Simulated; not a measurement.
# Simulated STM of Pb(111)-(2x2)-P, fcc site

Aim: Tersoff-Hamann images and vacuum spectra of Pb(111)-(2x2)-P, fcc site.

Program: an electronic-structure code. Level of theory: plane-wave DFT, LDA, built-in PAW, in the first sound run; inputs show where later runs differ. Results are calculated unless marked as measured.

**1. Starting point**

The cell holds 17 atoms: 16 Pb and 1 P. Its edges and angles: a = 7.000 Å, b = 7.000 Å, c = 27.178 Å, α = 90.0°, β = 90.0°, γ = 60.0°. Vacuum lies along c.

**2. Relaxation**

The structure is relaxed first, because levels and dipoles at a surface follow the positions of the outer atoms.

input.yaml reads:

```yaml
crystal:
  lattice:
    - [7.0003571337, 0.0, 0.0]
    - [3.5001785669, 6.0624871134, 0.0]
    - [0.0, 0.0, 27.17776683]
  atoms:
    - { symbol: Pb, position: [0.0, 0.0, 0.3127556452] }
    - { symbol: Pb, position: [0.0, 0.5, 0.3127556452] }
    - { symbol: Pb, position: [0.5, 0.0, 0.3127556452] }
    - { symbol: Pb, position: [0.5, 0.5, 0.3127556452] }
    - { symbol: Pb, position: [0.16666667, 0.16666667, 0.4179108572] }
    - { symbol: Pb, position: [0.16666667, 0.66666667, 0.4179108572] }
    - { symbol: Pb, position: [0.66666667, 0.16666667, 0.4179108572] }
    - { symbol: Pb, position: [0.66666667, 0.66666667, 0.4179108572] }
    - { symbol: Pb, position: [0.33333333, 0.33333333, 0.5230660692] }
    - { symbol: Pb, position: [0.33333333, 0.83333333, 0.5230660692] }
    - { symbol: Pb, position: [0.83333333, 0.33333333, 0.5230660692] }
    - { symbol: Pb, position: [0.83333333, 0.83333333, 0.5230660692] }
    - { symbol: Pb, position: [0.0, 0.0, 0.6282212812] }
    - { symbol: Pb, position: [0.0, 0.5, 0.6282212812] }
    - { symbol: Pb, position: [0.5, 0.0, 0.6282212812] }
    - { symbol: Pb, position: [0.5, 0.5, 0.6282212812] }
    - { symbol: P, position: [0.1666666667, 0.1666666667, 0.6872443548] }
kpoints:
  mp_grid: { grid: [5, 5, 1] }
hamiltonian:
  xc: lda
scf:
  occupations: { method: fermi_dirac, width: 0.1 }
  convergence: { dr2_threshold: 1.0e-08 }
efield:
  axis: 3
  dipole_correction: true
  ramp_position: 0.97
  ramp_width: 0.06
relax:
  f_tol: 0.015
  max_steps: 90
  constraints: [{ sites: [0, 1, 2, 3, 4, 5, 6, 7] }]
output:
  write_potential: true
  write_density: true
  volumetric_format: npy
```

Run with:

```
dft run input.yaml --threads 4 --pin off --max-ram 12288MiB --backend cpu --events-out ev --progress --plain --runs-dir out
```

Numbers of over 12 decimals in the logs are rounded to 6 here.

Output:

```text
Engine: dft, x86_64-unknown-linux-gnu
Pseudopotentials: kind: paw
Pseudopotential: Pb, paw, valence charge 14, recommended cutoff 420 eV (normal), Pb.paw
Pseudopotential: P, paw, valence charge 5, recommended cutoff 420 eV (normal), P.paw
Functional definition: SPW92
  exchange = slater_x
  correlation = pw_c
Crystal: 17 atoms, lattice volume = 1153.413 Å³
Basis set: ecut = 420 eV, 22465 PW (Γ)
Bands: 138, of which v1, the nominal top of the filled ones, is band 115 counted from 1 (114 counted from 0)
Symmetry: 6 space group operations
Space group: P3m1 (ITA 156), of the structure as read, at distance tolerance 1.0e-4 Å
k-points: 5 of 25 (time reversal used)
Non-local potential: Pb, projectors of the file, l = 0: 2, l = 1: 2, l = 2: 2, l = 3: 2
Non-local potential: P, projectors of the file, l = 0: 2, l = 1: 2, l = 2: 2
PAW form: soft (Blöchl's): semilocal exchange-correlation on the pseudo side does not see the compensation charge
PAW frozen core: Pb, regenerated for the run's functional, and the local potential with it (the file was generated under x = pbe(κ = 0.804, μ = 0.219515), c = pbe(β = 0.066725))
PAW frozen core: P, regenerated for the run's functional, and the local potential with it (the file was generated under x = pbe(κ = 0.804, μ = 0.219515), c = pbe(β = 0.066725))
PAW one-centre angular grid: Pb, 590 points (default); XC on 64 Gauss nodes
PAW one-centre angular grid: P, 110 points (default); XC on 64 Gauss nodes
Initial density: superposition of atomic densities (neutral atoms: chi_scale 0, normalization atom), corrected by the library's trained network
Initial wavefunctions: pseudopotential atomic-orbital guess
Functional: x = slater, c = lda
SCF iter   1: F=—  HF=-186360.592734 eV  |F-HF|=—  |Δ(HF+E_count)|=         —  Δρ=3.45e-3  dr2=5.46e-1  ethr=1.77e-3  p=-0.176 e·Å  D=-2.76e-2 V/Å  ΔV_dip=0.75 eV  dr2_dipole=1.70e-1  V_vac-E_F(+/−)=4.90/4.15 eV  ⟨swp⟩=10.0  Hψ=3221  notcnv=0  defer=3
efield: sawtooth ramp at fractional position 0.9700 (set: `efield.ramp_position`, or a place that a band, a saddle search or an elastic batch's reference lends), width 0.0600; the density the first Hamiltonian is built on has a dipole p = -0.176 e·Å; the dipole correction subtracts the counter field D = -2.76e-2 V/Å, which shifts the + side's vacuum level by +0.75 eV against the − side's; the planar-averaged density in the ramp window peaks in size at 2.2e-5 e/Å³
preconditioner: auto → LDOS  [metal: Δε(μ)=0.112 eV  Ē_g=15.429 eV  σ=0.100 eV  W_gap=0.26  n_scr=168 (ndim 8)  ℏωp=16.5 eV  f_vac=0.520  D(μ)=8.44/eV (n_scr^D=38)  β→1.0]
SCF iter   2: F=—  HF=-186360.558161 eV  |F-HF|=—  |Δ(HF+E_count)|=   3.46e-2  Δρ=1.54e-3  dr2=3.57e-2  ethr=2.38e-4  p=-0.166 e·Å  D=-2.60e-2 V/Å  ΔV_dip=0.71 eV  dr2_dipole=5.10e-4  V_vac-E_F(+/−)=4.80/4.09 eV  ⟨swp⟩=3.2  Hψ=1469  notcnv=0  defer=14
SCF iter   3: F=—  HF=-186360.548156 eV  |F-HF|=—  |Δ(HF+E_count)|=   1.00e-2  Δρ=5.19e-4  dr2=5.12e-3  ethr=1.56e-5  p=-0.165 e·Å  D=-2.58e-2 V/Å  ΔV_dip=0.70 eV  dr2_dipole=3.29e-4  V_vac-E_F(+/−)=4.81/4.11 eV  ⟨swp⟩=2.8  Hψ=1270  notcnv=0  defer=14
SCF iter   4: F=—  HF=-186360.547035 eV  |F-HF|=—  |Δ(HF+E_count)|=   1.12e-3  Δρ=9.24e-5  dr2=1.19e-4  ethr=2.24e-6  p=-0.164 e·Å  D=-2.57e-2 V/Å  ΔV_dip=0.70 eV  dr2_dipole=8.02e-6  V_vac-E_F(+/−)=4.81/4.11 eV  ⟨swp⟩=3.0  Hψ=1312  notcnv=0  defer=14
SCF iter   5: F=—  HF=-186360.547005 eV  |F-HF|=—  |Δ(HF+E_count)|=   2.98e-5  Δρ=2.46e-5  dr2=1.41e-5  ethr=5.18e-8  p=-0.163 e·Å  D=-2.55e-2 V/Å  ΔV_dip=0.69 eV  dr2_dipole=1.17e-6  V_vac-E_F(+/−)=4.81/4.11 eV  ⟨swp⟩=3.0  Hψ=1345  notcnv=0  defer=14
SCF iter   6: F=—  HF=-186360.547348 eV  |F-HF|=—  |Δ(HF+E_count)|=   3.43e-4  Δρ=5.30e-6  dr2=5.64e-7  ethr=6.18e-9  p=-0.162 e·Å  D=-2.55e-2 V/Å  ΔV_dip=0.69 eV  dr2_dipole=1.69e-8  V_vac-E_F(+/−)=4.81/4.12 eV  ⟨swp⟩=3.2  Hψ=1450  notcnv=0  defer=11
SCF iter   7: F=—  HF=-186360.547348 eV  |F-HF|=—  |Δ(HF+E_count)|=   1.62e-7  Δρ=2.45e-6  dr2=1.38e-7  ethr=2.46e-10  p=-0.162 e·Å  D=-2.55e-2 V/Å  ΔV_dip=0.69 eV  dr2_dipole=8.23e-12  V_vac-E_F(+/−)=4.81/4.12 eV  ⟨swp⟩=2.6  Hψ=1244  notcnv=0  defer=11
SCF iter   8: F=-186360.547348 eV  HF=-186360.547348 eV  |F-HF|=1.28e-9  |Δ(HF+E_count)|=   9.17e-9  Δρ=6.18e-7  dr2=8.68e-9  ethr=4.37e-12  p=-0.162 e·Å  D=-2.55e-2 V/Å  ΔV_dip=0.69 eV  dr2_dipole=3.54e-11  V_vac-E_F(+/−)=4.81/4.12 eV  ⟨swp⟩=9.6  Hψ=5968  notcnv=0
SCF 1 converged in 8 iterations: F = -186360.547348 eV  dr2 = 8.68e-9
  greatest PAW one-centre occupation: 0.979 electrons in one spin orbital (limit 2), on the Pb atom at site 15 (counted from 0), in its partial waves of l = 2
relax step   1: F+E_penalty+E_count = -186360.54734810 eV  Δ(F+E_penalty+E_count) = +0.000e0 eV  max|allowed force component| = 6.273e-1 eV/Å  Δτ_max = 0.0000 Å  (8 SCF iters, accepted)
Initial density: handed on by an earlier stage of this run
Initial wavefunctions: those handed on with the density
iter 1 solved again at ethr=4.46e-5 eV; its pass at ethr=3.10e-3 eV (dr2=1.02e-1 eV) is discarded
SCF iter   1: F=—  HF=-186360.697628 eV  |F-HF|=—  |Δ(HF+E_count)|=         —  Δρ=2.29e-3  dr2=1.07e-1  ethr=4.46e-5  p=-0.162 e·Å  D=-2.55e-2 V/Å  ΔV_dip=0.69 eV  dr2_dipole=1.75e-2  V_vac-E_F(+/−)=4.85/4.15 eV  ⟨swp⟩=2.0  Hψ=2895  notcnv=0  defer=15
efield: sawtooth ramp at fractional position 0.9700 (set: `efield.ramp_position`, or a place that a band, a saddle search or an elastic batch's reference lends), width 0.0600; the density the first Hamiltonian is built on has a dipole p = -0.162 e·Å; the dipole correction subtracts the counter field D = -2.55e-2 V/Å, which shifts the + side's vacuum level by +0.69 eV against the − side's; the planar-averaged density in the ramp window peaks in size at 4.0e-7 e/Å³
preconditioner: auto → LDOS  [metal: Δε(μ)=0.027 eV  Ē_g=15.468 eV  σ=0.100 eV  W_gap=0.07  n_scr=168 (ndim 8)  ℏωp=16.5 eV  f_vac=0.525  D(μ)=8.28/eV (n_scr^D=38)  β→1.0]
SCF iter   2: F=—  HF=-186360.684549 eV  |F-HF|=—  |Δ(HF+E_count)|=   1.31e-2  Δρ=1.16e-3  dr2=2.38e-2  ethr=4.46e-5  p=-0.186 e·Å  D=-2.92e-2 V/Å  ΔV_dip=0.79 eV  dr2_dipole=5.46e-4  V_vac-E_F(+/−)=4.94/4.14 eV  ⟨swp⟩=2.0  Hψ=1246  notcnv=0  defer=15
SCF iter   3: F=—  HF=-186360.678316 eV  |F-HF|=—  |Δ(HF+E_count)|=   6.23e-3  Δρ=4.51e-4  dr2=4.00e-3  ethr=1.04e-5  p=-0.187 e·Å  D=-2.93e-2 V/Å  ΔV_dip=0.80 eV  dr2_dipole=4.42e-5  V_vac-E_F(+/−)=4.94/4.15 eV  ⟨swp⟩=2.8  Hψ=1314  notcnv=0  defer=15
[...]
SCF 3 converged in 8 iterations: F = -186360.719031 eV  dr2 = 8.63e-9
relax step   3: F+E_penalty+E_count = -186360.71903132 eV  Δ(F+E_penalty+E_count) = -4.158e-2 eV  max|allowed force component| = 5.733e-2 eV/Å  Δτ_max = 0.0890 Å  (8 SCF iters, accepted)
[...]
relax step   4: F+E_penalty+E_count = -186360.71938706 eV  Δ(F+E_penalty+E_count) = -3.557e-4 eV  max|allowed force component| = 6.471e-2 eV/Å  Δτ_max = 0.0427 Å  (7 SCF iters, accepted)
SCF iter   1: F=—  HF=-186360.721406 eV  |F-HF|=—  |Δ(HF+E_count)|=         —  Δρ=2.13e-4  dr2=7.38e-4  ethr=5.19e-6  p=-0.188 e·Å  D=-2.95e-2 V/Å  ΔV_dip=0.80 eV  dr2_dipole=5.44e-5  V_vac-E_F(+/−)=4.94/4.14 eV  ⟨swp⟩=4.0  Hψ=1708  notcnv=0  defer=20
efield: sawtooth ramp at fractional position 0.9700 (set: `efield.ramp_position`, or a place that a band, a saddle search or an elastic batch's reference lends), width 0.0600; the density the first Hamiltonian is built on has a dipole p = -0.188 e·Å; the dipole correction subtracts the counter field D = -2.95e-2 V/Å, which shifts the + side's vacuum level by +0.80 eV against the − side's; the planar-averaged density in the ramp window peaks in size at 4.6e-7 e/Å³
preconditioner: auto → LDOS  [metal: Δε(μ)=0.071 eV  Ē_g=15.492 eV  σ=0.100 eV  W_gap=0.17  n_scr=168 (ndim 8)  ℏωp=16.5 eV  f_vac=0.526  D(μ)=8.13/eV (n_scr^D=26)  β→1.0]
SCF iter   2: F=—  HF=-186360.721260 eV  |F-HF|=—  |Δ(HF+E_count)|=   1.46e-4  Δρ=1.09e-4  dr2=2.54e-4  ethr=3.22e-7  p=-0.186 e·Å  D=-2.92e-2 V/Å  ΔV_dip=0.79 eV  dr2_dipole=3.49e-5  V_vac-E_F(+/−)=4.94/4.14 eV  ⟨swp⟩=3.0  Hψ=1409  notcnv=0  defer=20
SCF iter   3: F=—  HF=-186360.721218 eV  |F-HF|=—  |Δ(HF+E_count)|=   4.23e-5  Δρ=4.26e-5  dr2=4.16e-5  ethr=1.11e-7  p=-0.188 e·Å  D=-2.94e-2 V/Å  ΔV_dip=0.80 eV  dr2_dipole=4.05e-7  V_vac-E_F(+/−)=4.94/4.14 eV  ⟨swp⟩=2.4  Hψ=1245  notcnv=0  defer=20
SCF iter   4: F=—  HF=-186360.721192 eV  |F-HF|=—  |Δ(HF+E_count)|=   2.53e-5  Δρ=7.80e-6  dr2=9.72e-7  ethr=1.82e-8  p=-0.187 e·Å  D=-2.94e-2 V/Å  ΔV_dip=0.80 eV  dr2_dipole=7.47e-10  V_vac-E_F(+/−)=4.94/4.14 eV  ⟨swp⟩=2.6  Hψ=1158  notcnv=0  defer=20
SCF iter   5: F=—  HF=-186360.721537 eV  |F-HF|=—  |Δ(HF+E_count)|=   3.44e-4  Δρ=3.02e-6  dr2=1.83e-7  ethr=4.24e-10  p=-0.187 e·Å  D=-2.94e-2 V/Å  ΔV_dip=0.80 eV  dr2_dipole=8.51e-9  V_vac-E_F(+/−)=4.94/4.14 eV  ⟨swp⟩=3.0  Hψ=1317  notcnv=0  defer=20
SCF iter   6: F=-186360.721537 eV  HF=-186360.721537 eV  |F-HF|=1.51e-9  |Δ(HF+E_count)|=   1.43e-8  Δρ=6.49e-7  dr2=4.45e-9  ethr=4.37e-12  p=-0.187 e·Å  D=-2.94e-2 V/Å  ΔV_dip=0.80 eV  dr2_dipole=3.58e-10  V_vac-E_F(+/−)=4.94/4.14 eV  ⟨swp⟩=9.0  Hψ=5725  notcnv=0
SCF 5 converged in 6 iterations: F = -186360.721537 eV  dr2 = 4.45e-9
relax step   5: F+E_penalty+E_count = -186360.72153650 eV  Δ(F+E_penalty+E_count) = -2.149e-3 eV  max|allowed force component| = 5.963e-3 eV/Å  Δτ_max = 0.0206 Å  (6 SCF iters, accepted)
NSCF: frozen V_eff on 5 k-points
the band table was solved once a step of the walk had ended and its energy, with any forces and stress, was formed, with the checks that follow a solve (3145 applications of the Hamiltonian). They found nothing against the state; the energy, forces and stress were not computed again (output.eigenvalues in the input reference)
WARN: The output density's exchange-correlation potential varies sharply where the density is thin. Do not read a vacuum level from v_tot or v_xc, or from such a field of the output density. On a cell that repeats whose density bears no net charge and no dipole along the vacuum's axis use v_es (v_loc + v_h of the components); under efield.dipole_correction with no amplitude use v_es + v_field, which holds any externa [...]
SCF converged after 6 iterations
Free energy (F): -186360.721537 eV
Harris-Foulkes:  -186360.721537 eV  (|F-HF|=1.51e-9)
Internal energy: -186360.456852 eV  (E = F + TS)
E sigma→0 (E₀):  -186360.589194 eV
Entropy (-TS):   -0.264684 eV (-15.570 meV/atom)
Fermi energy:    1.972149 eV
Dipole field:    D = -0.029361 V/Å  (p = -0.187155 e·Å, saw-weighted, corrected)
Work function:   Φ+ = 4.9409 eV   Φ− = 4.1429 eV
Levels:          The Fermi level and band energies are counted from a zero that moves with the ramp; work functions are not
--- Per-component energies (eV) ---
  E_band       = -2580.142572
  E_kinetic    = 4701.749853
  E_local      = -190669.648354  (includes V_loc(G=0)·N_el)
  E_nonlocal   = 5693.918244
  E_hartree    = 92644.025966
  E_xc         = -3565.279915
  E_vxc        = -2194.515254  (∫ρ·V_xc dr)
  E_paw        = -162180.802156  (= ΣΔE_a)
  E_vpaw       = -5394.756106  (= ΣTr[D̂ρ^β])
  E_aug_tail   = 0.000747  (compensation charges beyond the density's cutoff)
  E_efield     = 0.002748  (sawtooth field / dipole correction)
  E_vefield    = -4.942346  (∫n·V_field dr)
  E_ewald      = 67016.702082
  E_core_change = -1.126066  (= ΣΔE_core)
  E_smearing   = -0.264684  (= −TS)
  E_closure    = 0.000000  (closes the sum)
  Σ components = -186360.721537   (vs F -186360.721537, Δ=0.00e0)
--- Forces (eV/Å), atoms counted from 1 ---
  atom   1  Pb     0.04885709     0.02820765     0.35497965
  atom   2  Pb    -0.00000000    -0.05641530     0.35497965
  atom   3  Pb    -0.04885709     0.02820765     0.35497965
  atom   4  Pb     0.00000000     0.00000000     0.25867395
  atom   5  Pb    -0.00000000    -0.00000000    -0.39511688
  atom   6  Pb     0.03249603    -0.01876159    -0.31039967
  atom   7  Pb     0.00000000     0.03752319    -0.31039967
  atom   8  Pb    -0.03249603    -0.01876159    -0.31039967
  atom   9  Pb     0.00332709     0.00192090    -0.00187593
  atom  10  Pb    -0.00000000    -0.00384179    -0.00187593
  atom  11  Pb    -0.00332709     0.00192090    -0.00187593
  atom  12  Pb     0.00000000    -0.00000000     0.00254007
  atom  13  Pb     0.00224732     0.00129749     0.00550279
  atom  14  Pb    -0.00000000    -0.00259498     0.00550279
  atom  15  Pb    -0.00224732     0.00129749     0.00550279
  atom  16  Pb     0.00000000     0.00000000    -0.00596296
  atom  17  P     -0.00000000    -0.00000000    -0.00435542
  max |Σ_I F_I| component: 3.99e-4 eV/Å
--- Band table (eV; the first three rows and the last of 5) ---
  k-point 0: bands = [... 111 lower, 1.1537, 1.1537, 2.7452, 2.8531, 3.0920, 3.0920, 3.3229, 3.6263, ... 19 higher]
  k-point 1: bands = [... 111 lower, 1.0988, 1.1913, 1.9843, 2.5002, 2.7105, 3.0565, 3.2814, 3.3440, ... 19 higher]
  k-point 2: bands = [... 111 lower, 1.3213, 1.6734, 1.6874, 1.8177, 2.4737, 2.4986, 2.6808, 2.7475, ... 19 higher]
  k-point 4: bands = [... 111 lower, 1.5630, 1.6921, 1.7529, 1.9932, 2.0299, 2.2860, 2.4717, 2.6165, ... 19 higher]
--- Relaxed structure (5 steps of the walk, 5 accepted, 0 SCFs on fresh bases) ---
  F+E_penalty+E_count = -186360.72153650 eV   max|allowed force component| = 5.963e-3 eV/Å
  atoms:
    - { symbol: Pb, position: [-1.7959490104491818e-17, -1.7959490104491818e-17, 0.312756] }
    - { symbol: Pb, position: [-5.551115123125783e-17, 0.500000, 0.312756] }
    - { symbol: Pb, position: [0.5, -1.7959490104087922e-17, 0.312756] }
    - { symbol: Pb, position: [0.5, 0.500000, 0.312756] }
    - { symbol: Pb, position: [0.166667, 0.166667, 0.4179108572] }
    - { symbol: Pb, position: [0.166667, 0.666667, 0.4179108572] }
    - { symbol: Pb, position: [0.666667, 0.166667, 0.4179108572] }
    - { symbol: Pb, position: [0.666667, 0.666667, 0.4179108572] }
    - { symbol: Pb, position: [0.334114, 0.334114, 0.522163] }
    - { symbol: Pb, position: [0.334114, 0.831772, 0.522163] }
    - { symbol: Pb, position: [0.831772, 0.334114, 0.522163] }
    - { symbol: Pb, position: [0.833333, 0.833333, 0.513143] }
    - { symbol: Pb, position: [-0.00476463, -0.00476463, 0.623381] }
    - { symbol: Pb, position: [-0.00476463, 0.509529, 0.623381] }
    - { symbol: Pb, position: [0.509529, -0.00476463, 0.623381] }
    - { symbol: Pb, position: [0.5, 0.500000, 0.619245] }
    - { symbol: P, position: [0.166667, 0.166667, 0.683184] }
```

Elapsed: 73 s, on 4 threads of Intel Xeon Platinum 8488C (Sapphire Rapids), shared host; peak memory 3.1 GiB; 4.7 min of CPU time.

Step by step:

| step | energy less that of the first step (eV) | largest force component (eV/Å) |
| --- | --- | --- |
| 1 | 0.0000 | 0.6273 |
| 2 | -0.1301 | 0.3517 |
| 3 | -0.1717 | 0.0573 |
| 4 | -0.1720 | 0.0647 |
| 5 | -0.1742 | 0.0060 |

The run keeps the 6 symmetry operations that it works with, so distortions that break them were not tested.

The atoms that moved most (Å):

```csv
atom,dx,dy,dz,length
Pb12,0.000,0.000,-0.270,0.270
Pb16,0.000,0.000,-0.244,0.244
Pb13,-0.050,-0.029,-0.132,0.144
Pb15,0.050,-0.029,-0.132,0.144
Pb14,0.000,0.058,-0.132,0.144
P17,0.000,0.000,-0.110,0.110
Pb9,0.008,0.005,-0.025,0.026
Pb10,0.000,-0.009,-0.025,0.026
```

This step gave:

* energy at zero smearing: -186360.5892 eV
* work function, upper face: 4.941 eV
* work function, lower face: 4.143 eV
* dipole along the normal: -0.1872 e·Å
* step between the vacuum levels: 0.7980 eV

The relaxation took 5 steps and lowered the energy by 0.17 eV; the largest force on the free atoms ends at 0.0060 eV/Å.

The work function of the upper face is 4.94 eV.

(Part 1 of 3 ends here.)

[Logs are printed without paths, hosts, clocks, repeated set-up lines and the standing remarks that a program may print on its own settings, such as how far it seeks lower states.]

[Hosts, paths, dates, database ids (printed as entryN), source tags and the programs' standing remarks are cut or masked in the printed files.]
